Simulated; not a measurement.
**Sr2MoO4 in the K2NiF4 structure: Coulomb interactions for a low-energy model**

Aim: the screened on-site interactions of Mo in Sr2MoO4 in the K2NiF4 structure, for one or more choices of the target bands.

Calculated with an electronic-structure code; LDA, without spin polarisation; plane waves, no spin–orbit coupling.

## 1. Starting point

It takes space group I4/mmm (No. 139, tetragonal). The conventional cell has a = 3.978 Å, b = 3.978 Å, c = 12.806 Å, α = 90.00°, β = 90.00°, γ = 90.00°. Nearest to Sr lie 9 O at 2.43 to 2.82 Å. Mo has 6 O at 1.99 to 2.08 Å nearest. Nearest to O lie 2 Mo at 1.99 Å and 4 Sr at 2.74 Å. Nearest to O lie 1 Mo at 2.08 Å and 5 Sr at 2.43 to 2.82 Å. K2NiF4 prototype, lattice guessed from radii. Farther neighbours and most contacts between anions are not listed.

This cell was built for the study (K2NiF4 prototype, lattice guessed from radii), not taken from an experiment; the compound need not form in this structure.

The cell was relaxed beforehand under PBE with U = 1.3 eV on Mo d, ortho-atomic projectors, from parallel moments.

## 2. Ground state and band groups

Constrained RPA removes the screening that the model will treat itself, so the target bands must be set apart from the rest. This run gives the bands on the mesh of the screening.

File input.yaml:

```yaml
crystal:
  lattice:
    - [-1.989247623, 1.989247623, 6.402884705]
    - [1.989247623, -1.989247623, 6.402884705]
    - [1.989247623, 1.989247623, -6.402884705]
  atoms:
    - { symbol: Sr, position: [0.35277782, 0.35277782, 0.0] }
    - { symbol: Sr, position: [0.64722218, 0.64722218, 0.0] }
    - { symbol: Mo, position: [0.0, 0.0, 0.0] }
    - { symbol: O, position: [0.0, 0.5, 0.5] }
    - { symbol: O, position: [0.5, 0.0, 0.5] }
    - { symbol: O, position: [0.162742691, 0.162742691, 0.0] }
    - { symbol: O, position: [0.837257309, 0.837257309, 0.0] }
kpoints:
  mp_grid: { grid: [7, 7, 7] }
hamiltonian:
  xc: lda
scf:
  occupations: { method: fermi_dirac, width: 0.1 }
  n_extra_bands: 16
output:
  eigenvalues: true
  hubbard:
    sites: [{ species: Mo, l: d }, { species: O, l: p }]
    band_weights: true
  write_density: true
  write_potential: true
  elf: true
  volumetric_format: npy
magnetization:
  spin_polarized: false
```

Launch:

```sh
$ dft run input.yaml --threads 4 --pin off --max-ram 8192MiB --backend cpu --events-out ev --progress --plain --runs-dir out
```

Numbers of over 12 decimals in the logs are rounded to 6 here.

The program printed:

```text
basis.fft_grid_basis auto: the FFT boxes are laid along the combinations [[1, -1, 0], [0, 1, 0], [1, 0, 1]] of the cell's own vectors, 5.626, 6.994 and 3.978 Å long. The dense box has 40×48×27 points. Along the cell's own vectors, as sized, it would have 48×48×48, 2.13 times as many. Of the 16 symmetry operations that the crystal satisfies within crystal.symmetry.tolerance (time reversal apart; of a slab, those that  [...]
scf.n_extra_bands = 16 over 29 filled bands (N_el = 58.0): the run solves 45 bands
Engine: dft, aarch64-unknown-linux-gnu
Pseudopotentials: kind: paw
Pseudopotential: Sr, paw, valence charge 10, recommended cutoff 420 eV (normal), Sr.paw
Pseudopotential: Mo, paw, valence charge 14, recommended cutoff 420 eV (normal), Mo.paw
Pseudopotential: O, paw, valence charge 6, recommended cutoff 420 eV (normal), O.paw
Functional definition: SPW92
  exchange = slater_x
  correlation = pw_c
Crystal: 7 atoms, lattice volume = 101.348 Å³
Basis set: ecut = 420 eV, 1977 PW (Γ), FFT grids on a1−a2, a2, a1+a3
Bands: 45, of which v1, the nominal top of the filled ones, is band 29 counted from 1 (28 counted from 0)
Symmetry: 16 space group operations
Space group: I4/mmm (ITA 139), of the structure as read, at distance tolerance 4.7e-5 Å
k-points: 40 of 343
Non-local potential: Sr, projectors of the file, l = 0: 3, l = 1: 2, l = 2: 2
Non-local potential: Mo, projectors of the file, l = 0: 3, l = 1: 2, l = 2: 2, l = 3: 1
Non-local potential: O, projectors of the file, l = 0: 2, l = 1: 2, l = 2: 1
PAW form: soft (Blöchl's): semilocal exchange-correlation on the pseudo side does not see the compensation charge
PAW frozen core: Sr, regenerated for the run's functional, and the local potential with it (the file was generated under x = pbe(κ = 0.804, μ = 0.219515), c = pbe(β = 0.066725))
PAW frozen core: Mo, regenerated for the run's functional, and the local potential with it (the file was generated under x = pbe(κ = 0.804, μ = 0.219515), c = pbe(β = 0.066725))
PAW frozen core: O, regenerated for the run's functional, and the local potential with it (the file was generated under x = pbe(κ = 0.804, μ = 0.219515), c = pbe(β = 0.066725))
PAW one-centre angular grid: Sr, 110 points (default); XC on 64 Gauss nodes
PAW one-centre angular grid: Mo, 590 points (default); XC on 64 Gauss nodes
PAW one-centre angular grid: O, 110 points (default); XC on 64 Gauss nodes
Initial density: superposition of atomic densities (neutral atoms: chi_scale 0, normalization atom), corrected by the library's trained network
Initial wavefunctions: pseudopotential atomic-orbital guess
Functional: x = slater, c = lda
[...]
SCF iter   4: F=—  HF=-13960.755661 eV  |F-HF|=—  |Δ(HF+E_count)|=   5.59e-4  Δρ=3.93e-4  dr2=2.69e-4  ethr=5.12e-6  ⟨swp⟩=2.0  Hψ=2022  notcnv=0  defer=254
SCF iter   5: F=—  HF=-13960.755619 eV  |F-HF|=—  |Δ(HF+E_count)|=   4.27e-5  Δρ=2.33e-4  dr2=9.46e-5  ethr=4.64e-7  ⟨swp⟩=2.1  Hψ=2057  notcnv=0  defer=254
SCF iter   6: F=—  HF=-13960.755596 eV  |F-HF|=—  |Δ(HF+E_count)|=   2.25e-5  Δρ=9.35e-5  dr2=8.13e-6  ethr=1.63e-7  ⟨swp⟩=1.8  Hψ=1833  notcnv=0  defer=235
SCF iter   7: F=—  HF=-13960.755595 eV  |F-HF|=—  |Δ(HF+E_count)|=   1.75e-6  Δρ=1.44e-5  dr2=1.38e-7  ethr=1.40e-8  ⟨swp⟩=2.1  Hψ=2216  notcnv=0  defer=235
SCF iter   8: F=-13960.755595 eV  HF=-13960.755595 eV  |F-HF|=7.06e-9  |Δ(HF+E_count)|=   2.13e-8  Δρ=3.02e-6  dr2=9.95e-9  ethr=1.72e-10  ⟨swp⟩=8.8  Hψ=5965  notcnv=0
SCF 1 converged in 8 iterations: F = -13960.755595 eV  dr2 = 9.95e-9
[...]
SCF converged after 8 iterations
Free energy (F): -13960.755595 eV
Harris-Foulkes:  -13960.755595 eV  (|F-HF|=7.06e-9)
Internal energy: -13960.643503 eV  (E = F + TS)
E sigma→0 (E₀):  -13960.699549 eV
Entropy (-TS):   -0.112092 eV (-16.013 meV/atom)
Fermi energy:    11.445072 eV
--- Per-component energies (eV) ---
  E_band       = -297.043885
  E_kinetic    = 1625.600515
  E_local      = -4085.653167  (includes V_loc(G=0)·N_el)
  E_nonlocal   = 757.276012
  E_hartree    = 1355.236972
  E_xc         = -816.089351
  E_vxc        = -925.889864  (∫ρ·V_xc dr)
  E_paw        = -8870.198926  (= ΣΔE_a)
  E_vpaw       = -378.859484  (= ΣTr[D̂ρ^β])
  E_aug_tail   = 0.009990  (compensation charges beyond the density's cutoff)
  E_ewald      = -3928.274321
  E_core_change = 1.448773  (= ΣΔE_core)
  E_smearing   = -0.112092  (= −TS)
  E_closure    = 0.000000  (closes the sum)
  Σ components = -13960.755595   (vs F -13960.755595, Δ=0.00e0)
--- Band table (eV; the first three rows and the last of 40) ---
  k-point 0: bands = [... 25 lower, 8.3402, 8.3735, 8.3735, 9.6431, 10.8375, 10.8375, 12.7624, 13.3603, ... 12 higher]
  k-point 1: bands = [... 25 lower, 7.8241, 8.2456, 8.3402, 10.6159, 10.9841, 11.1664, 13.5192, 14.2904, ... 12 higher]
  k-point 2: bands = [... 25 lower, 7.9155, 8.1227, 8.2988, 11.7233, 11.9837, 12.0297, 14.4788, 15.1086, ... 12 higher]
  k-point 39: bands = [... 25 lower, 7.8797, 8.0106, 8.0974, 10.2234, 11.2993, 11.3908, 13.3157, 13.7941, ... 12 higher]
--- Occupation matrices: 5 shells (Löwdin-built; ε = 2.00e-2, provisional) ---
  Mo2 d_4D: site group D4h (4/mmm)
  Mo2 d_4D -      Tr n = 2.2837  λ = 0.344 0.361 0.515 0.532 0.532  [2× z2 0.50 (Eg 1.00) A1g(0.50) | 3× xz 0.33 (T2g 1.00) Eg(0.67)]
  O3 p_2P: site group D2h (mmm)
  O3 p_2P -      Tr n = 2.5165  λ = 0.804 0.852 0.861  [x 1.00 B2u(1.00) | 2× z 0.50 B1u(0.50)]
  O4 p_2P: site group D2h (mmm)
  O4 p_2P -      Tr n = 2.5165  λ = 0.804 0.852 0.861  [y 1.00 B2u(1.00) | 2× z 0.50 B1u(0.50)]
  O5 p_2P: site group C4v (4mm)
  O5 p_2P -      Tr n = 2.6191  λ = 0.842 0.889 0.889  [z 1.00 A1(1.00) | 2× x 0.50 E(1.00)]
  O6 p_2P: site group C4v (4mm)
  O6 p_2P -      Tr n = 2.6191  λ = 0.842 0.889 0.889  [z 1.00 A1(1.00) | 2× x 0.50 E(1.00)]
  Tr n, λ and their labels are of the run-group-symmetrised matrices; stabiliser: 32 of 32 elements of G0×{1,Θ} (closed), max defect 1.4e-15 at τ = 4.2e-3
```

Run time: 6 s. Hardware: 4 threads of Arm Neoverse V1, shared host; peak memory 0.48 GiB; 18 s of CPU time.

In the SCF lines HF is the Harris–Foulkes energy and dr2 the Hartree energy of the density residual, in eV; the loop may stop once dr2 is under the threshold and the program's other checks hold. Hψ counts applications of the Hamiltonian.

Groups of bands that stay apart from their neighbours at every point of the mesh, lie near the Fermi energy and have the count of the wanted orbitals are tried as targets.

Valence density in the ac plane of the conventional cell at fractional y = 0.000, with atoms of Sr and Mo and O within 0.2 Å of it. It is the smooth field of the valence electrons, not physical close to the nuclei.

Ten even steps from '0' (0.0 e/Å³) to '9' (6.4 e/Å³), each cell a mean:
```
87311267420158
21000000000011
21000000000012
96200000000138
64100000000025
00000000000000
10000000000001
33200000000123
23310000000233
32100000000012
00000012100000
00001389620000
00000267410000
10000000000000
33200000000123
23310000000233
32100000000023
00000000000000
11000000000001
95200000000137
85200000000036
11000000000001
32100012100023
98411489621269
```
Columns run along a (4.0 Å), rows up along c (12.8 Å), edges of the conventional cell, whose origin can differ from the input's. Atoms in or near the plane, at fractional coordinates: Sr at (0.00, 0.35), Sr at (0.00, 0.65), Mo at (0.00, 0.00), O at (0.50, 0.00), O at (0.50, 0.50), O at (0.00, 0.16), O at (0.00, 0.84).

ELF in the ac plane of the conventional cell at fractional y = 0.000, with atoms of Sr and Mo and O within 0.2 Å of it. It is the smooth field of the valence electrons, not physical close to the nuclei.

Ten even steps from '_' (0.02) to '@' (0.83), each cell a mean:
```
##%%**::++%%%%##@@%%--==####
====::..::++####**==..::--==
####**--..__......__::++**##
++%%@@##==..______::++%%@@##
%%@@@@##==..______::**%%@@%%
++++==--..__________::--==++
**++==::______________::==++
**%%@@##::__________==@@@@##
::**@@%%--________..++@@@@==
@@@@%%==....::::::..::**@@@@
++--....==##%%%%%%**::..::==
______==%%@@##++%%@@##::____
______--##@@%%##@@@@**..____
##**--..::++####**==..::==##
##@@@@**..__....____--%%@@%%
::**@@@@--________..**@@@@==
%%@@%%**..__________--##@@%%
==--::..______________..----
####**++::________..--++**##
**%%@@%%==..______::**@@@@%%
##%%@@**--________..==%%@@%%
**++==::....::::::....--++++
++++--..--**%%%%%%++::::==++
++%%##::++@@##**%%%%--==####
```
Columns run along a (4.0 Å), rows up along c (12.8 Å), edges of the conventional cell, whose origin can differ from the input's. Atoms in or near the plane, at fractional coordinates: Sr at (0.00, 0.35), Sr at (0.00, 0.65), Mo at (0.00, 0.00), O at (0.50, 0.00), O at (0.50, 0.50), O at (0.00, 0.16), O at (0.00, 0.84).

## 3. Target: t2g, bands v1 to c2 (loose bound)

Three bands of the xy, yz and zx orbitals make a small model; the other d bands and the ligand bands still screen. The screening is solved for all empty bands at once, to a loose bound.

input.yaml, as its differences from that of step 2:

```diff
@@ -22,9 +22,7 @@
   eigenvalues: true
-  hubbard:
-    sites: [{ species: Mo, l: d }, { species: O, l: p }]
-    band_weights: true
-  write_density: true
-  write_potential: true
-  elf: true
-  volumetric_format: npy
+  crpa:
+    kmesh: [7, 7, 7]
+    target_bands: [v1, c2]
+    projections: [{ species: Mo, l: d, orbitals: [dxz, dyz, dxy] }]
+    accuracy: low
 magnetization:
```

The program printed:

```text
[...]
Crystal: 7 atoms, lattice volume = 101.348 Å³
Basis set: ecut = 420 eV, 1977 PW (Γ)
Bands: 45, of which v1, the nominal top of the filled ones, is band 29 counted from 1 (28 counted from 0)
Symmetry: 16 space group operations
[...]
k-points: 40 of 343
[...]
SCF iter   1: F=—  HF=-13960.806248 eV  |F-HF|=—  |Δ(HF+E_count)|=         —  Δρ=1.57e-2  dr2=2.12e-1  ethr=1.77e-3  ⟨swp⟩=7.7  Hψ=9114  notcnv=0  defer=102
[...]
SCF iter   8: F=-13960.755595 eV  HF=-13960.755595 eV  |F-HF|=5.98e-9  |Δ(HF+E_count)|=   1.56e-8  Δρ=2.85e-6  dr2=8.41e-9  ethr=1.72e-10  ⟨swp⟩=8.8  Hψ=6029  notcnv=0
SCF 1 converged in 8 iterations: F = -13960.755595 eV  dr2 = 8.41e-9
[...]
NSCF: frozen V_eff on 40 k-points
[...]
cRPA screening: q 1/343
cRPA screening: q 2/343
cRPA screening: q 6/343 (q-point 3)
cRPA screening: q 10/343 (q-point 4)
cRPA screening: q 14/343 (q-point 8)
cRPA screening: q 22/343 (q-point 9)
cRPA screening: q 38/343 (q-point 10)
cRPA screening: q 54/343 (q-point 11)
cRPA screening: q 62/343 (q-point 15)
cRPA screening: q 70/343 (q-point 16)
[...]
cRPA screening: q 326/343 (q-point 136)
cRPA screening: q 330/343 (q-point 137)
cRPA screening: q 338/343 (q-point 173)
cRPA screening: q 340/343 (q-point 179)
SCF converged after 8 iterations
Free energy (F): -13960.755595 eV
[...]
Internal energy: -13960.643504 eV  (E = F + TS)
E sigma→0 (E₀):  -13960.699550 eV
Entropy (-TS):   -0.112092 eV (-16.013 meV/atom)
Fermi energy:    11.445072 eV
[...]
--- Band table (eV; the first three rows and the last of 40) ---
  k-point 0: bands = [... 25 lower, 8.3402, 8.3735, 8.3735, 9.6431, 10.8375, 10.8375, 12.7624, 13.3603, ... 12 higher]
  k-point 1: bands = [... 25 lower, 7.8241, 8.2456, 8.3402, 10.6159, 10.9841, 11.1664, 13.5192, 14.2904, ... 12 higher]
  k-point 2: bands = [... 25 lower, 7.9155, 8.1227, 8.2988, 11.7233, 11.9837, 12.0297, 14.4788, 15.1086, ... 12 higher]
  k-point 39: bands = [... 25 lower, 7.8797, 8.0106, 8.0974, 10.2234, 11.2993, 11.3908, 13.3157, 13.7941, ... 12 higher]
--- cRPA (band scheme, projected local orbitals): target bands 29..31 (1-based), 3 Wannier function(s), 7×7×7 mesh, 62 bands' worth read of 67 solved, ecut_chi 136.0 eV, v(q+G=0) probe_charge, pair densities all_electron ---
  χ-basis size per q: N_G = 348..385
  window electrons = 2.0000, filled by tetrahedron_uncorrected; constrained ε̄⁻¹(q = 0, 0) head = 0.213293; min gauge Gram eig = 0.5801
  Kanamori averages over each shell's own Wannier functions (sites counted from 0, functions from 1):
    Site 2, 4D, 3 of 5 d orbitals (Wannier functions 1, 2, 3; wannier90's mr 2, 3, 5):
      screened: U = 2.7272 eV, U' = 2.1626 eV, J = 0.2647 eV
      screened, to within: U = 4.7e-2 eV, U' = 4.7e-2 eV, J = 5.2e-3 eV
      bare: V = 11.0044 eV, V' = 10.1463 eV, J = 0.3751 eV
  Hermiticity witness max|P − P†| over intra, direct and exchange elements: 1.07e-14 eV (screened), 3.04e-23 eV (bare)
  Reality witness max|Im| over intra, direct and exchange elements: 4.35e-20 eV (screened), 1.69e-19 eV (bare)
```

Wall time 27 min (4 threads); peak memory 1.6 GiB.

On average 67 % of these bands' weight lies on the d shell and 24 % on ligand p.

crpa.toml:

```text
format = "dft-crpa/5"
scheme = "band"
gauge = "projected_orbitals"
pair_densities = "all_electron"
channels = "unpolarised"
target_bands = [29, 31] # 1-based inclusive; [v1, c2]
n_wann = 3
kmesh = [7, 7, 7]
coulomb_singularity = "probe_charge" # how the value at q + G = 0 is made
n_bands = 62 # of the sum over states
n_bands_solved = 67 # n_bands and the guard bands above it
multiplets_cut = [] # where n_bands ends inside a multiplet, whose members the sum reads at an even weight
ecut_chi_ev = 136.0 # of the sum over states
n_g_chi_min = 348 # of the sum over states
n_g_chi_max = 385 # of the sum over states
occupation_method = "tetrahedron_uncorrected" # the fill of the pass's bands
window_electrons = 1.9999999999999962
eps_inv_head = 0.21329327252808847 # over all bands where the run has bounds, under no bound itself
head_ev = 0.24577408822607855 # what the value at q + G = 0 adds to the screened u_ev, u_prime_ev and u_bar_ev
gauge_min_gram_eig = 0.5800741802627916
accuracy = "low"
bounded_pairs = "on_site"
relative_bound_asked = 0.05 # of a bounded pair's interaction with itself less a negative term about q + G = 0
relative_bound = 0.03942178559931055 # the widest that a transfer ended at; inf where a lower bound tells none
atom_cut_share = 0.015862954293093222 # the most of relative_bound that the cut of the atoms' weakest response takes off q + G = 0
n_iterations_per_q = [1, 1, 1, 1, 1, 1, 1, 1, 1, 1, 1, 1, 1, 1, 1, 1, 1, 1, 1, 1, 1, 1, 1, 1, 1, 1, 1, 1, 1, 1, 1, 1, 1, 1, 1, 1, 1, 1, 1, 1, 1, 1, 1, 1, 1, 1, 1, 1, 1, 1, 1, 1, 1, 1, 1, 1, 1, 1, 1, 1, 1, 1, 1, 1, 1, 1, 1, 1, 1, 1, 1, 1, 1, 1, 1, 1, 1, 1, 1, 1, 1, 1, 1, 1, 1, 1, 1, 1, 1, 1, 1, 1, 1, 1, 1, 1, 1, 1, 1, 1, 1, 1, 1, 1, 1, 1, 1, 1, 1, 1, 1, 1, 1, 1, 1, 1, 1, 1, 1, 1, 1, 1, 1, 1, 1, 1, 1, 1, 1, 1, 1, 1, 1, 1, 1, 1, 1, 1, 1, 1, 1, 1, 1, 1, 1, 1, 1, 1, 1, 1, 1, 1, 1, 1, 1, 1, 1, 1, 1, 1, 1, 1, 1, 1, 1, 1, 1, 1, 1, 1, 1, 1, 1, 1, 1, 1, 1, 1, 1, 1, 1, 1, 1, 1, 1, 1, 1, 1, 1, 1, 1, 1, 1, 1, 1, 1, 1, 1, 1, 1, 1, 1, 1, 1, 1, 1, 1, 1, 1, 1, 1, 1, 1, 1, 1, 1, 1, 1, 1, 1, 1, 1, 1, 1, 1, 1, 1, 1, 1, 1, 1, 1, 1, 1, 1, 1, 1, 1, 1, 1, 1, 1, 1, 1, 1, 1, 1, 1, 1, 1, 1, 1, 1, 1, 1, 1, 1, 1, 1, 1, 1, 1, 1, 1, 1, 1, 1, 1, 1, 1, 1, 1, 1, 1, 1, 1, 1, 1, 1, 1, 1, 1, 1, 1, 1, 1, 1, 1, 1, 1, 1, 1, 1, 1, 1, 1, 1, 1, 1, 1, 1, 1, 1, 1, 1, 1, 1, 1, 1, 1, 1, 1, 1, 1, 1, 1, 1, 1, 1, 1, 1, 1, 1, 1, 1, 1, 1, 1, 1, 1, 1, 1, 1, 1, 1, 1, 1, 1, 1, 1, 1, 1, 1] # Sternheimer iterations of each transfer, or of the one that it is turned from
solved_q = [0, 1, 2, 3, 7, 8, 9, 10, 14, 15, 16, 20, 21, 22, 23, 26, 57, 58, 62, 64, 65, 68, 74, 75, 80, 81, 86, 87, 88, 92, 93, 94, 117, 123, 129, 130, 135, 136, 172, 178] # counted from 0 in that order: the transfers that were solved themselves
n_responses = 8125 # of points of the mesh and spins, over the transfers in solved_q
omitted_band_gap_ev = 17.895738992770198 # the levels above the bands read over the highest of their spin channel that holds electrons, at the least
largest_band_residual_ev = 4.540680532202912e-6
dielectric_floor = 0.9057052694050532 # under the dielectric matrices' eigenvalues off q + G = 0

[[shells]]
site = 2 # counted from 0, as a deck's `site` is
l = "d"
label = "4D" # of the pseudo-atomic shell
wannier_functions = [1, 2, 3] # counted from 1, as the tensor files' indices are
mr = [2, 3, 5] # each function's real harmonic by wannier90's number, 1 to 2l+1, in the order of wannier_functions

[shells.screened]
u_ev = 2.72717582637611
u_prime_ev = 2.1625694092933814
j_ev = 0.26465454910849057

[shells.screened_half_width]
u_ev = 0.046724615430773386
u_prime_ev = 0.04664915462380436
j_ev = 0.005145619252543538

[shells.bare]
v_ev = 11.004423884044584
v_prime_ev = 10.146253297458008
j_ev = 0.37511961915927877
```

| shell | U (eV) | U′ (eV) | J (eV) | bare U (eV) | bare J (eV) |
| --- | --- | --- | --- | --- | --- |
| Mo3 d | 2.73 | 2.16 | 0.26 | 11.00 | 0.38 |

(Continued in part 2 of 2.)

[Logs and program files are shortened in this print: banners, set-up blocks, solver, clock and traceback lines can be left out without a mark of their own.]

[Logs are printed without paths, hosts, clocks, repeated set-up lines and the standing remarks that a program may print on its own settings, such as how far it seeks lower states.]

[Hosts, paths, dates, database ids (printed as entryN), source tags and the programs' standing remarks are cut or masked in the printed files.]

[Where a cell is said to come from a database of computed structures, the database is the Materials Project.]
